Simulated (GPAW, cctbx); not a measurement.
## ZnCo3C: deformation density and structure factors from DFT

Question: by how much does bonding change the X-ray structure factors of ZnCo3C, how firmly does DFT give the change, and what does a routine refinement make of it?

The structure was built from the perovskite structure type, with a starting volume within about 10 % of a database entry's, and then relaxed; it need not be the stable form. All numbers below are calculated.

## 1. Find the equilibrium geometry

The density hangs on the geometry, so cell and atoms are relaxed first, with the symmetry held. The cutoff is set higher than for the density because stress converges slowly with plane waves.

Settings: GPAW 26.7.0, PBE, 670 eV, 5×5×5 k-points, Fermi–Dirac width 0.1 eV, spin-polarised, BFGS to 0.03 eV/Å.

```text
cell
1.0
     3.682471685    0.000000000    0.000000000
     0.000000000    3.682471685    0.000000000
     0.000000000    0.000000000    3.682471685
Zn C Co
1 1 3
Direct
0.000000000 0.000000000 0.000000000
0.500000000 0.500000000 0.500000000
0.000000000 0.500000000 0.500000000
0.500000000 0.000000000 0.500000000
0.500000000 0.500000000 0.000000000
```

```console
$ OMP_NUM_THREADS=1 mpirun -n 4 gpaw python run.py > gpaw.log
```

```text
BFGS:    0      -35.234316        0.748583
BFGS:    1      -35.256933        0.644069
BFGS:    2      -35.326037        0.039855
BFGS:    3      -35.326339        0.001977
cell  3.7426 3.7426 3.7426  90.00 90.00 90.00
volume 52.422 A^3, largest force 0.000 eV/A, largest stress 0.03 GPa
```

After 3 steps the volume has changed by +5.0 % and the energy by -0.092 eV; the largest stress left is 0.03 GPa. It took 39 s on 4 cores of Arm Neoverse V2 (shared host), peak memory 0.88 GiB.

Relaxed structure: Pm-3m (no. 221), a = 3.7426 Å, b = 3.7426 Å, c = 3.7426 Å, α = 90.00°, β = 90.00°, γ = 90.00°.

```csv
atom,mult.,x,y,z
Zn1,1,0,0,0
Co1,3,0,1/2,1/2
C1,1,1/2,1/2,1/2
```

## 2. The all-electron density

X-rays see the whole electron density, so the PAW density is rebuilt with its core regions. Subtracting spherical free atoms from the same code cancels the cores and leaves the deformation density Δρ, the part due to bonding.

Settings: PBE, 550 eV, 6×6×6 k-points, Fermi–Dirac width 0.1 eV, spin-polarised; primitive cell of 5 atoms.

```console
$ OMP_NUM_THREADS=1 mpirun -n 4 gpaw python run.py > gpaw.log
```

```text
|iter:   1|       0s |  -36.966283 | +0.48 |       |  +6.0079|
|iter:   2|       1s |  -36.161557 | -1.54 | -0.97 |  +5.9171|
|iter:   3|       2s |  -35.019541 | -1.10 | -1.02 |  +4.7851|
...
|iter:  14|      13s |  -35.154096c| -7.06 | -4.15c|  +0.9734|
|iter:  15|      14s |  -35.154012c| -7.31 | -4.33c|  +0.9715|
|iter:  16|      15s |  -35.153968c| -7.60c| -4.66c|  +0.9703|
```

```text
grid (42, 42, 42)  electrons 117.000  moved by bonding 0.761 e
deformation density beyond 0.5 A of the nuclei: max 0.393, min -0.114 e/A^3
atom        x       y       z   Voronoi charge  moment
Zn1    0.0000  0.0000  0.0000      0.357      -0.02
Co2    0.0000  0.5000  0.5000     -0.012       0.36
Co3    0.5000  0.0000  0.5000     -0.012       0.36
Co4    0.5000  0.5000  0.0000     -0.012       0.36
C 5    0.5000  0.5000  0.5000     -0.321      -0.02
mean inner potential of superposed free atoms 25.623 V
total magnetic moment 0.970 muB
```

Deformation density in a plane through the shortest contact of the Co atom at the origin, in 0.01 e/Å³ (clipped at ±99); x from -1.6 to 3.5 Å, y from 2.4 down to -2.4 Å:

```text
  0  -1  -5  -8   .   .  -7  -7  -2   0   0   0  -1  -5  -8   .
  0   0  -2  -6  -8  -8  -7  -4  -1   0   0   0   0  -2  -6  -8
  0   0   0  -1  -2  -3  -2  -1   0   0   0   0   0   0  -1  -2
  2   0   0   0   0   0   0   0   0   1   2   2   0   0   0   0
  5   3   1  -1   3   6   0  -1   2   4   6   6   3   1  -1   2
  4   7   4  -3  11   .  -3   0   7   5   .   4   7   4  -3   7
  .  10   8   0   .   .   .   4  10   .   .   .   9   9   1   .
  4   7   4  -3  11   .  -3   0   7   5   .   4   7   4  -3   7
  5   3   1  -1   3   6   0  -1   2   4   6   6   3   1  -1   2
  2   0   0   0   0   0   0   0   0   1   2   2   0   0   0   0
  0   0   0  -1  -2  -3  -2  -1   0   0   0   0   0   0  -1  -2
  0   0  -2  -6  -8  -8  -7  -4  -1   0   0   0   0  -2  -6  -8
  0  -1  -5  -8   .   .  -7  -7  -2   0   0   0  -1  -5  -8   .
```

Atoms in or within 0.15 Å of the plane: Co (0.0, 0.0), C (1.9, 0.0) Å. Dots mark points within about 0.45 Å of a nucleus; large values next to them are atomic features.

C gains most (-0.32 e) and Zn loses most (+0.36 e), as electronegativity suggests. Such charges fall far short of formal ones, since overlapping free atoms already put density on their neighbours. Along the shortest contact from the Co atom at the map's origin, Co–C at 1.87 Å, Δρ is +0.08 e/Å³ at the midpoint and highest, +0.11, 1.15 Å from Co (points within 0.5 Å of a nucleus left out): a bond charge, the mark of covalency, pulled towards C. At the midpoints of other shortest contacts it is 0.00 (Zn–Co, 2.65 Å), +0.01 (Co–Co, 2.65 Å) and 0.00 (Zn–C, 3.24 Å) e/Å³. Point values carry grid noise of about 0.01 e/Å³. The cell's moment is 0.97 μB; the largest inside an atomic sphere is 0.36 μB. The run needed 16 iterations, 22 s.

## 3. From the density to structure factors

The Fourier components of Δρ, added to those of the free atoms, give the static X-ray structure factors; the Mott–Bethe relation turns them into the Fourier components V of the potential that fast electrons feel.

```text
static structure factors of the conventional cell: F in electrons, V (Mott-Bethe) in volts
   h  k  l      d  |F| table  |F| free   |F| DFT   change   |V| free  |V| DFT  change %
   0  1  0  3.7426     1.354     1.340     1.812    0.472     2.033    1.455    -28.4
   0  1  1  2.6464     6.909     6.919     6.901   -0.018     1.274    1.285      0.9
   1  1  1  2.1608    80.011    79.560    79.408   -0.152    10.385   10.447      0.6
   0  2  0  1.8713    81.032    80.560    80.600    0.040    11.157   11.145     -0.1
   0  2  1  1.6737     0.515     0.469     0.369   -0.100     0.850    0.825     -2.9
   1  2  1  1.5279     5.259     5.221     5.295    0.074     0.771    0.756     -2.0
   0  2  2  1.3232    66.094    65.877    65.878    0.000     7.826    7.826     -0.0
   1  2  2  1.2475     0.776     0.728     0.757    0.029     0.507    0.511      0.8
   0  3  0  1.2475     0.776     0.728     0.991    0.263     0.507    0.543      7.1
   0  3  1  1.1835     4.512     4.485     4.410   -0.076     0.553    0.562      1.7
   1  3  1  1.1284    54.969    54.873    54.901    0.028     5.581    5.578     -0.1
   2  2  2  1.0804    56.527    56.475    56.458   -0.017     6.177    6.179      0.0
   0  3  2  1.0380     0.698     0.667     0.813    0.146     0.345    0.359      4.0
   1  3  2  1.0003     4.027     4.007     3.980   -0.027     0.437    0.439      0.5
```

The largest X-ray change is +0.47 e on 010, 35.2 % of |F|. For electrons V goes as (Z − F)/g², and among components above 0.1 V the largest relative change is this: |V| of 010 moves by -28.4 % (2.03 to 1.46 V) against +35.2 % in |F|. The last three rows still change by up to 0.15 e, so the effect has not died out in this range. The tabulated Hartree–Fock atoms differ from the free DFT atoms by up to 0.47 e, so the choice of reference atom matters too.

## 4. Convergence

Cutoff and k-mesh: one is changed at a time, to find what the result needs.

```
         run  ΔF 010 (e)  ΔF 030 (e)  ΔF 111 (e)  q(C) (e)  moved (e)   time
550 eV 6×6×6      +0.472      +0.263      -0.152    -0.321      0.761   22 s
250 eV 6×6×6      +0.452      +0.323      -0.126    -0.272      0.790  9.4 s
350 eV 6×6×6      +0.464      +0.268      -0.166    -0.315      0.765   15 s
750 eV 6×6×6      +0.472      +0.263      -0.153    -0.320      0.759   26 s
550 eV 2×2×2      +0.424      +0.252      -0.199    -0.310      0.764   11 s
550 eV 3×3×3      +0.470      +0.269      -0.148    -0.319      0.777   10 s
```

Within 0.01 e of the base on all three: 550 eV 3×3×3 and 750 eV 6×6×6. The largest error, 0.060 e, comes with 250 eV 6×6×6. Times are from shared hosts.

## 5. What a spherical-atom refinement makes of it

Routine crystallography fits spherical atoms. To see the bias, intensities are simulated from tabulated atoms plus the DFT change ΔF, so that bonding alone can misfit (3406 reflections of the full sphere, merged to the counts below, to 0.4 Å, 0.5 % proportional noise plus counting noise, assumed isotropic U as listed, Δρ smeared by the mean U) and refined with cctbx over different ranges.

```
                    range  data      R1  GooF  U Zn1 (true 0.0074)  U Co1 (true 0.0076)  U C1 (true 0.0115)  largest shift (Å)  Δρ max, min (e/Å³)
                 all data   119  0.0046  1.52               0.0074               0.0076              0.0116             0.0000         0.43, -0.29
 low resolution, d > 0.84    20  0.0049  2.83               0.0072               0.0074              0.0107             0.0000         0.16, -0.14
     high order, d < 0.75    95  0.0046  1.11               0.0074               0.0076              0.0117             0.0000         0.31, -0.21
occupancies free, d > 0.7    30  0.0044  2.26               0.0072               0.0077              0.0133             0.0000         0.14, -0.28
```

With all data GooF is 1.52, so the misfit of spherical atoms stands above the noise; the top residual peak lies 0.00 Å from Co and 1.87 Å from C, on the atom. No U is off by more than 3 s.u. at low resolution. Symmetry fixes every coordinate, so the shifts are zero by construction. With Zn1 held at 1 and the scale free, the other occupancies refine to Co1 1.005(0.003) and C1 1.048(0.020), within three s.u. of full.

## 6. Answer

Bonding moves 0.76 e in the primitive cell of ZnCo3C and changes the structure factors of the conventional cell in the table above by at most 0.47 e (010, 35.2 %), and among reflections above 2 % of the strongest by up to 1.7 % (031). The shortest bond, Co–C, has Δρ = +0.08 e/Å³ at its midpoint, a covalent bond charge. Within 0.01 e of the base on all three: 550 eV 3×3×3 and 750 eV 6×6×6. The largest error, 0.060 e, comes with 250 eV 6×6×6. With all data GooF is 1.52, so the misfit of spherical atoms stands above the noise. Limits: static density, frozen cores, no spin–orbit coupling; a ferromagnetic start is the only order tried, and the real ground state may be antiferromagnetic or insulating.

[Outputs are excerpts: Python notices, other lines and further rows are left out; steps that failed or that the build refused (PBEsol, TPSS) are not shown.]

[Logs are printed without paths, hosts, clocks, repeated set-up lines and the standing remarks that a program may print on its own settings, such as how far it seeks lower states.]
